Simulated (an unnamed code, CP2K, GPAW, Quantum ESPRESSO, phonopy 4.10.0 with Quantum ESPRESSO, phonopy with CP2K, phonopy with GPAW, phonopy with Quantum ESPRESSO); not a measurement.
# CdH2 (Fm-3m): zone-centre modes from displaced atoms

Aim: the zone-centre modes of CdH2 (Fm-3m) from the forces on displaced atoms, in more than one program.

Calculated with Quantum ESPRESSO 7.5; DFT PBE, scalar-relativistic, plane waves, JTH PAW pseudopotentials (first level).

The structure was built from a prototype and need not be the compound's stable phase.

### Step 1. Starting point

Symmetry: Fm-3m, No. 225, cubic system. The conventional cell has a = 5.477 Å, b = 5.477 Å, c = 5.477 Å, α = 90.00°, β = 90.00°, γ = 90.00°. Nearest to Cd lie 8 H at 2.37 Å. Nearest to H lie 4 Cd at 2.37 Å. Farther neighbours are not listed.

### Step 2. A probe with smearing

A cheap run with smearing and empty bands tells whether the crystal has a gap, which sets the smearing width and the k meshes later on.

This step: DFT PBE, scalar-relativistic, plane waves, PAW; PAW set soft_1 (unnamed code).

input.yaml

```yaml
crystal:
  lattice:
    - [-2.73854553, 0.0, 2.73854553]
    - [0.0, 2.73854553, 2.73854553]
    - [-2.73854553, 2.73854553, 0.0]
  atoms:
    - { symbol: Cd, position: [0.0, 0.0, 0.0] }
    - { symbol: H, position: [0.75, 0.75, 0.75] }
    - { symbol: H, position: [0.25, 0.25, 0.25] }
kpoints:
  mp_grid: { grid: [6, 6, 6] }
hamiltonian:
  xc: pbe
  pseudopotentials: { kind: paw, paw: { folder: soft_1 } }
scf:
  occupations: { method: gaussian, width: 0.1 }
output:
  forces: true
  stress: true
  eigenvalues: true
```

Started as:

```bash
$ dft run input.yaml --threads 4 --pin off --max-ram 9216MiB --backend cpu --events-out ev --progress --plain --runs-dir out
```

Numbers of over 12 decimals in the logs are rounded to 6 here.

The log of the run:

```text
Engine: dft, aarch64-unknown-linux-gnu
Pseudopotentials: kind: paw
Pseudopotential: Cd, paw, valence charge 20, recommended cutoff 420 eV (normal), soft_1/Cd.paw
Pseudopotential: H, paw, valence charge 1, recommended cutoff 420 eV (normal), soft_1/H.paw
Functional definition: PBE
  parameter kappa = 0.804
  parameter beta = 0.066725
  exchange = pbe_x(kappa = kappa, mu = beta*pi^2/3)
  correlation = pbe_c(beta = beta)
Crystal: 3 atoms, lattice volume = 41.076 Å³
Basis set: ecut = 420 eV, 821 PW (Γ), exchange–correlation on 54×54×54 points (8 copies of the dense FFT grid, shifted against one another)
Bands: 15, of which v1, the nominal top of the filled ones, is band 11 counted from 1 (10 counted from 0)
Symmetry: 48 space group operations
Space group: Fm-3m (ITA 225), of the structure as read, at distance tolerance 3.5e-5 Å
k-points: 16 of 216
Non-local potential: Cd, projectors of the file, l = 0: 3, l = 1: 2, l = 2: 2, l = 3: 1
[...]
E_ewald      = -2510.035608
  E_smearing   = -0.001552  (= −TS)
  E_closure    = -0.000000  (closes the sum)
  Σ components = -8284.370878   (vs F -8284.370878, Δ=0.00e0)
--- Forces (eV/Å), atoms counted from 1 ---
  atom   1  Cd     0.00000000     0.00000000     0.00000000
  atom   2  H      0.00000000    -0.00000000     0.00000000
  atom   3  H     -0.00000000     0.00000000     0.00000000
  max |Σ_I F_I| component: 1.37e-18 eV/Å
--- Stress (GPa, compression-positive) ---
       -8.003902       0.000000       0.000000
        0.000000      -8.003902      -0.000000
       -0.000000      -0.000000      -8.003902
  P = ⅓ Tr σ = -8.0039 GPa (-80.039 kbar)
--- Band table (eV; the first three rows and the last of 16) ---
  k-point 0: bands = [... 7 lower, -1.8622, -1.8622, -1.4049, 6.7575, 14.8019, 15.3916, 15.3916, 15.3916]
  k-point 1: bands = [... 7 lower, -1.8609, -1.8609, -0.9769, 6.5005, 12.1382, 14.2647, 14.5575, 14.5575]
  k-point 2: bands = [... 7 lower, -1.8133, -1.8133, 0.3420, 4.9273, 10.5283, 12.8377, 13.7078, 13.7078]
  k-point 15: bands = [... 7 lower, -1.8146, -1.7592, 2.9819, 4.7401, 5.7098, 9.2052, 12.6139, 16.2300]
[key lines of the parts left out:]
SCF converged after 7 iterations
Free energy (F): -8284.370878 eV
Fermi energy:    6.392356 eV
```

Elapsed: 1.6 s, on 4 threads of Arm Neoverse V1, shared host; peak memory 0.31 GiB; 2 s of CPU time.

Worked out from the results:

```yaml
pressure: -8.004 GPa
volume_per_atom: 13.69 Å³
gap_on_the_k_mesh: 0 eV
```

No gap opens on this mesh, so smearing is kept; the start stands at -8.0 GPa.

### Step 3. Relaxing the cell, Quantum ESPRESSO PBE

A level has its own equilibrium cell, which is sought here; levels that aren't relaxed below take the first one's cell. Plane waves with JTH PAW potentials: the basis doesn't move with the atoms and converges with the cutoff.

This step: DFT PBE, scalar-relativistic, plane waves, JTH PAW pseudopotentials (Quantum ESPRESSO 7.5).

relax.py

```python
import os
import numpy as np
from ase.io import read, write
from ase.calculators.espresso import Espresso, EspressoProfile
from ase.constraints import FixSymmetry
from ase.optimize import BFGS
from ase.filters import FrechetCellFilter

def calculator(label):
    return Espresso(profile=EspressoProfile(command='mpirun -n 4 pw.x -nk 4', pseudo_dir=os.path.abspath('pseudo')), directory=label,
                    pseudopotentials={'Cd': 'Cd.upf', 'H': 'H.upf'}, kpts=(14, 14, 14),
                    input_data=dict(ecutwfc=54.0, ecutrho=270.0, occupations='smearing', smearing='fd', degauss=0.00735, conv_thr=1e-10,
                                    mixing_beta=0.7, electron_maxstep=200, tprnfor=True, tstress=True, disk_io='none'))

atoms = read('POSCAR')
atoms.set_constraint(FixSymmetry(atoms, symprec=1e-3))
atoms.calc = calculator('relax')
opt = BFGS(FrechetCellFilter(atoms), trajectory='relax.traj')
if not opt.run(fmax=0.002, steps=80):
    raise RuntimeError('relaxation not converged')
print('cell', atoms.cell.cellpar().round(4), 'volume per atom', round(atoms.get_volume() / len(atoms), 4))
```

POSCAR

```
Cd H 
 1.0000000000000000
    -2.7385455300000001    0.0000000000000000    2.7385455300000001
     0.0000000000000000    2.7385455300000001    2.7385455300000001
    -2.7385455300000001    2.7385455300000001    0.0000000000000000
 Cd  H  
   1   2
Direct
 -0.0000000000000000  0.0000000000000000 -0.0000000000000000
  0.7500000000000001  0.7500000000000001  0.7500000000000001
  0.2500000000000000  0.2500000000000000  0.2500000000000000
```

Started as:

```bash
$ python relax.py
```

The log of the run:

```text
[clock times left out]
Step          Energy          fmax
BFGS:    0    -5225.601733        0.689092
BFGS:    1    -5225.621101        0.664815
BFGS:    2    -5225.828850        0.020822
BFGS:    3    -5225.828570        0.005326
BFGS:    4    -5225.828687        0.000132
cell [ 3.6051  3.6051  3.6051 60.     60.     60.    ] volume per atom 11.0433
```

Relaxation path:

```
step  energy less that of the first step (eV)  volume (Å³)
   1                                   0.0000        41.08
   2                                  -0.0194        40.67
   3                                  -0.2271        33.30
   4                                  -0.2268        33.09
   5                                  -0.2270        33.13
```

```
conventional cell, symmetrised  before  after   change
                         a (Å)   5.477  5.098   -6.9 %
                         b (Å)   5.477  5.098   -6.9 %
                         c (Å)   5.477  5.098   -6.9 %
              volume (Å³/atom)   13.69  11.04  -19.3 %
```

The relaxed structure:

```xyz
3
Lattice="-2.5492 0.0000 2.5492 0.0000 2.5492 2.5492 -2.5492 2.5492 0.0000" Properties=species:S:1:pos:R:3 pbc="T T T"
Cd    0.0000    0.0000    0.0000
H    -3.8237    3.8237    3.8237
H    -1.2746    1.2746    1.2746
```

Worked out from the results:

```yaml
volume_per_atom: 11.04 Å³
```

The cutoff is raised for this step, since the stress converges more slowly than the forces and a low one would shrink the cell.

### Step 4. Forces on displaced atoms, Quantum ESPRESSO PBE (own cell)

At the zone centre all cells move alike, so single atoms of the unit cell are moved, by 0.02 Å along the few directions that symmetry leaves unlike.

forces.py

```python
import os
import numpy as np
from ase.io import read, write
from ase.calculators.espresso import Espresso, EspressoProfile
from glob import glob

def calculator(label):
    return Espresso(profile=EspressoProfile(command='mpirun -n 4 pw.x -nk 4', pseudo_dir=os.path.abspath('pseudo')), directory=label,
                    pseudopotentials={'Cd': 'Cd.upf', 'H': 'H.upf'}, kpts=(14, 14, 14),
                    input_data=dict(ecutwfc=40.0, ecutrho=200.0, occupations='smearing', smearing='fd', degauss=0.00735, conv_thr=1e-10,
                                    mixing_beta=0.7, electron_maxstep=200, tprnfor=True, tstress=False, disk_io='none'))

forces = []
for name in sorted(glob('POSCAR-*')):
    atoms = read(name, format='vasp')
    atoms.calc = calculator(name.replace('POSCAR', 'disp'))
    forces.append(atoms.get_forces())
    print(name, 'energy', round(atoms.get_potential_energy(), 6), 'eV  largest force', round(float(abs(forces[-1]).max()), 5), 'eV/A', flush=True)
np.save('forces.npy', np.array(forces))
```

POSCAR

```
Cd H 
 1.0000000000000000
    -2.5491564000000002    0.0000000000000000    2.5491564000000007
     0.0000000000000000    2.5491564000000002    2.5491564000000007
    -2.5491564000000002    2.5491564000000002    0.0000000000000000
 Cd  H  
   1   2
Direct
  0.0000000000000000  0.0000000000000000 -0.0000000000000000
  0.7500000000000000  0.7500000000000000  0.7500000000000000
  0.2500000000000000  0.2500000000000000  0.2500000000000000
```

displace.py

```python
import phonopy
from phonopy.interface.calculator import read_crystal_structure, write_supercells_with_displacements

cell, info = read_crystal_structure('POSCAR', interface_mode='vasp')
ph = phonopy.Phonopy(cell, supercell_matrix=[1, 1, 1], primitive_matrix='P')
ph.generate_displacements(distance=0.02)
write_supercells_with_displacements('vasp', ph.supercell, ph.supercells_with_displacements)
ph.save('phonopy_disp.yaml')
print(len(ph.supercells_with_displacements), 'displaced supercells of', len(ph.supercell), 'atoms')
```

Started as:

```bash
$ python displace.py
$ python forces.py
```

The log of the run:

```text
POSCAR-001 energy -5225.809616 eV  largest force 0.00854 eV/A
POSCAR-002 energy -5225.80938 eV  largest force 0.01245 eV/A
```

The largest force components lie between 0.0085 and 0.012 eV/Å. The forces are taken at 40 Ry, well under the cutoff of the relaxation, so they carry a larger basis error.

### Step 5. Force constants by phonopy, Quantum ESPRESSO PBE (own cell)

Forces over shifts give the constants, symmetry fills in the rest, and the drift of the forces is removed so that the acoustic modes vanish at Γ.

phonons.py

```python
import numpy as np
import phonopy

ph = phonopy.load('phonopy_disp.yaml', produce_fc=False, is_nac=False)
f = np.load('forces.npy')
ph.forces = f - f.mean(axis=1, keepdims=True)
ph.produce_force_constants()
ph.symmetrize_force_constants()
ph.run_qpoints([[0, 0, 0]])
print('THz', np.round(ph.qpoints.frequencies[0], 3))
ph.set_irreps([0, 0, 0], degeneracy_tolerance=0.05)
ph.show_irreps()
```

Started as:

```bash
$ python phonons.py
```

The log of the run:

```text
THz [-8.552 -8.552 -8.552 -0.     0.     0.    18.912 18.912 18.912]

-------------------------------
  Irreducible representations
-------------------------------
q-point: [0. 0. 0.]
Point group: m-3m
Point group at q-point: m-3m

Original rotation matrices:

     1         2         3         4         5         6
 --------  --------  --------  --------  --------  --------
  1  0  0  -1  0  0   1  1  1  -1 -1 -1   0  1  0   0 -1  0
  0  1  0   0 -1  0   0  0 -1   0  0  1   1  0  0  -1  0  0
  0  0  1   0  0 -1  -1  0  0   1  0  0  -1 -1 -1   1  1  1

     7         8         9        10        11        12
 --------  --------  --------  --------  --------  --------
  0  0 -1   0  0  1   0  0  1   0  0 -1  -1  0  0   1  0  0
  1  1  1  -1 -1 -1  -1 -1 -1   1  1  1   0 -1  0   0  1  0
  0 -1  0   0  1  0   1  0  0  -1  0  0   1  1  1  -1 -1 -1

    13        14        15        16        17        18
 --------  --------  --------  --------  --------  --------
 -1 -1 -1   1  1  1   0 -1  0   0  1  0   0  0  1   0  0 -1
  0  0  1   0  0 -1  -1  0  0   1  0  0   0  1  0   0 -1  0
  0  1  0   0 -1  0   0  0 -1   0  0  1  -1 -1 -1   1  1  1

    19        20        21        22        23        24
 --------  --------  --------  --------  --------  --------
 -1  0  0   1  0  0  -1 -1 -1   1  1  1   0 -1  0   0  1  0
  0  0 -1   0  0  1   1  0  0  -1  0  0   1  1  1  -1 -1 -1
  0 -1  0   0  1  0   0  0  1   0  0 -1  -1  0  0   1  0  0

    25        26        27        28        29        30
 --------  --------  --------  --------  --------  --------
  1  0  0  -1  0  0   1  1  1  -1 -1 -1   0  1  0   0 -1  0
 -1 -1 -1   1  1  1   0 -1  0   0  1  0   0  0  1   0  0 -1
  0  1  0   0 -1  0   0  0 -1   0  0  1   1  0  0  -1  0  0

    31        32        33        34        35        36
 --------  --------  --------  --------  --------  --------
  0  0 -1   0  0  1  -1 -1 -1   1  1  1   0 -1  0   0  1  0
[...]
37        38        39        40        41        42
 --------  --------  --------  --------  --------  --------
[...]
43        44        45        46        47        48
 --------  --------  --------  --------  --------  --------
[...]
Transformation matrix:

-0.500  0.000 -0.500
 0.000  0.500  0.500
 0.500  0.500  0.000

Rotation matrices after transformation matrix:

     E         i        C4        S4       C4^2       sgh
 --------  --------  --------  --------  --------  --------
[...]
C4        S4       C4^2       sgh       C2        sgd
 --------  --------  --------  --------  --------  --------
[...]
C4^2       sgh       C2        sgd       C3        S6
 --------  --------  --------  --------  --------  --------
[...]
C2        sgd       C3        S6        C4        S4
 --------  --------  --------  --------  --------  --------
[...]
C3        S6        C2        sgd       C3        S6
 --------  --------  --------  --------  --------  --------
[...]
C4        S4        C3        S6        C4        S4
 --------  --------  --------  --------  --------  --------
[...]
0  1  0   0 -1  0   0  0  1   0  0 -1   0  0  1   0  0 -1
  1  0  0  -1  0  0   1  0  0  -1  0  0   0 -1  0   0  1  0

    C3        S6        C2        sgd       C3        S6
 --------  --------  --------  --------  --------  --------
  0 -1  0   0  1  0  -1  0  0   1  0  0   0 -1  0   0  1  0
  0  0  1   0  0 -1   0  0  1   0  0 -1   0  0 -1   0  0  1
 -1  0  0   1  0  0   0  1  0   0 -1  0   1  0  0  -1  0  0

    C2        sgd       C3        S6        C4        S4
 --------  --------  --------  --------  --------  --------
 -1  0  0   1  0  0   0  1  0   0 -1  0   1  0  0  -1  0  0
  0  0 -1   0  0  1   0  0 -1   0  0  1   0  0 -1   0  0  1
  0 -1  0   0  1  0  -1  0  0   1  0  0   0  1  0   0 -1  0

Character table:

  1 (  -8.552): T1u
    ( 3,   0.0) ( 3, 180.0) ( 1,   0.0) ( 1, 180.0) ( 1, 180.0) ( 1,   0.0)
    ( 1,   0.0) ( 1, 180.0) ( 1, 180.0) ( 1,   0.0) ( 1, 180.0) ( 1,   0.0)
    ( 1, 180.0) ( 1,   0.0) ( 1, 180.0) ( 1,   0.0) ( 0,   0.0) ( 0,   0.0)
    ( 1, 180.0) ( 1,   0.0) ( 0,   0.0) ( 0,   0.0) ( 1,   0.0) ( 1, 180.0)
    ( 0,   0.0) ( 0,   0.0) ( 1, 180.0) ( 1,   0.0) ( 0,   0.0) ( 0,   0.0)
    ( 1,   0.0) ( 1, 180.0) ( 0,   0.0) ( 0,   0.0) ( 1,   0.0) ( 1, 180.0)
    ( 0,   0.0) ( 0,   0.0) ( 1, 180.0) ( 1,   0.0) ( 0,   0.0) ( 0,   0.0)
    ( 1, 180.0) ( 1,   0.0) ( 0,   0.0) ( 0,   0.0) ( 1,   0.0) ( 1, 180.0)

  4 (   0.000): T1u
    ( 3,   0.0) ( 3, 180.0) ( 1,   0.0) ( 1, 180.0) ( 1, 180.0) ( 1,   0.0)
    ( 1,   0.0) ( 1, 180.0) ( 1, 180.0) ( 1,   0.0) ( 1, 180.0) ( 1,   0.0)
    ( 1, 180.0) ( 1,   0.0) ( 1, 180.0) ( 1,   0.0) ( 0,   0.0) ( 0,   0.0)
    ( 1, 180.0) ( 1,   0.0) ( 0,   0.0) ( 0,   0.0) ( 1,   0.0) ( 1, 180.0)
    ( 0,   0.0) ( 0,   0.0) ( 1, 180.0) ( 1,   0.0) ( 0,   0.0) ( 0,   0.0)
    ( 1,   0.0) ( 1, 180.0) ( 0,   0.0) ( 0,   0.0) ( 1,   0.0) ( 1, 180.0)
    ( 0,   0.0) ( 0,   0.0) ( 1, 180.0) ( 1,   0.0) ( 0,   0.0) ( 0,   0.0)
    ( 1, 180.0) ( 1,   0.0) ( 0,   0.0) ( 0,   0.0) ( 1,   0.0) ( 1, 180.0)

  7 (  18.912): T2g
    ( 3,   0.0) ( 3,   0.0) ( 1, 180.0) ( 1, 180.0) ( 1, 180.0) ( 1, 180.0)
    ( 1, 180.0) ( 1, 180.0) ( 1, 180.0) ( 1, 180.0) ( 1,   0.0) ( 1,   0.0)
    ( 1, 180.0) ( 1, 180.0) ( 1,   0.0) ( 1,   0.0) ( 0,   0.0) ( 0,   0.0)
    ( 1,   0.0) ( 1,   0.0) ( 0,   0.0) ( 0,   0.0) ( 1, 180.0) ( 1, 180.0)
    ( 0,   0.0) ( 0,   0.0) ( 1,   0.0) ( 1,   0.0) ( 0,   0.0) ( 0,   0.0)
    ( 1, 180.0) ( 1, 180.0) ( 0,   0.0) ( 0,   0.0) ( 1, 180.0) ( 1, 180.0)
    ( 0,   0.0) ( 0,   0.0) ( 1,   0.0) ( 1,   0.0) ( 0,   0.0) ( 0,   0.0)
    ( 1,   0.0) ( 1,   0.0) ( 0,   0.0) ( 0,   0.0) ( 1, 180.0) ( 1, 180.0)
```

Numbers from this step:

| Quantity | Value |
| --- | --- |
| highest optical zone-centre mode (no LO-TO term) | 630.8 cm⁻¹ |
| lowest optical zone-centre mode | -285.3 cm⁻¹ |

No LO-TO term; unit eigenvectors of the mass-weighted matrix. The modes at Γ (shares of kinetic energy by element, %) (negative means imaginary):

| mode | frequency (cm⁻¹) | symmetry | Cd % | H % |
| --- | --- | --- | --- | --- |
| 1 | -285.3 | T1u | 2 | 98 |
| 2 | -285.3 | T1u | 2 | 98 |
| 3 | -285.3 | T1u | 2 | 98 |
| 4 | 0.0 | T1u | 98 | 2 |
| 5 | 0.0 | T1u | 98 | 2 |
| 6 | 0.0 | T1u | 98 | 2 |
| 7 | 630.8 | T2g | 0 | 100 |
| 8 | 630.8 | T2g | 0 | 100 |
| 9 | 630.8 | T2g | 0 | 100 |

Displacements in mode 3 (-285.3 cm⁻¹), the largest set to 1:
```
Cd1  0.00  0.00 -0.02
H2   0.00  0.00  1.00
H3   0.00  0.00  1.00
```

Displacements in mode 9 (630.8 cm⁻¹), the largest set to 1:
```
Cd1  0.00  0.00  0.00
H2   0.00 -0.01 -1.00
H3   0.00  0.01  1.00
```

The lowest optical mode at Γ is imaginary, 285i cm⁻¹.

### Step 6. Forces on displaced atoms, GPAW PBE

Plane waves don't move with the atoms and converge with the cutoff; the PAW setups add fixed atomic parts.

This step: DFT PBE, scalar-relativistic, plane waves, GPAW PAW setups (GPAW 26.7.0).

forces.py

```python
import os
import numpy as np
from ase.io import read, write
from gpaw import GPAW, PW, FermiDirac
from glob import glob
from ase.parallel import parprint, world

def calculator(label):
    return GPAW(mode=PW(650), xc='PBE', kpts={'size': (14, 14, 14), 'gamma': True}, occupations=FermiDirac(0.1),
                convergence={'forces': 1e-4, 'density': 1e-7}, maxiter=200, txt=label + '.txt')

forces = []
for name in sorted(glob('POSCAR-*')):
    atoms = read(name, format='vasp')
    atoms.calc = calculator(name.replace('POSCAR', 'disp'))
    forces.append(atoms.get_forces())
    parprint(name, 'energy', round(atoms.get_potential_energy(), 6), 'eV  largest force', round(float(abs(forces[-1]).max()), 5), 'eV/A', flush=True)
if world.rank == 0:
    np.save('forces.npy', np.array(forces))
```

POSCAR is that of step 4.

displace.py is that of step 4.

Started as:

```bash
$ python displace.py
$ mpirun -n 4 gpaw python forces.py
```

The log of the run:

```text
POSCAR-001 energy -6.011629 eV  largest force 0.00994 eV/A
POSCAR-002 energy -6.01138 eV  largest force 0.01247 eV/A
```

Numbers from this step:

| Property | Result |
| --- | --- |
| net force left over, by displaced cell | 0, 0 eV/Å |

The largest force components lie between 0.0099 and 0.012 eV/Å.

(Part 1 of 3 ends here.)

[Host names and launcher messages were left out of these logs when they were recorded.]

[Logs are printed without paths, hosts, clocks, repeated set-up lines and the standing remarks that a program may print on its own settings, such as how far it seeks lower states.]

[Hosts, paths, dates, database ids (printed as entryN), source tags and the programs' standing remarks are cut or masked in the printed files.]
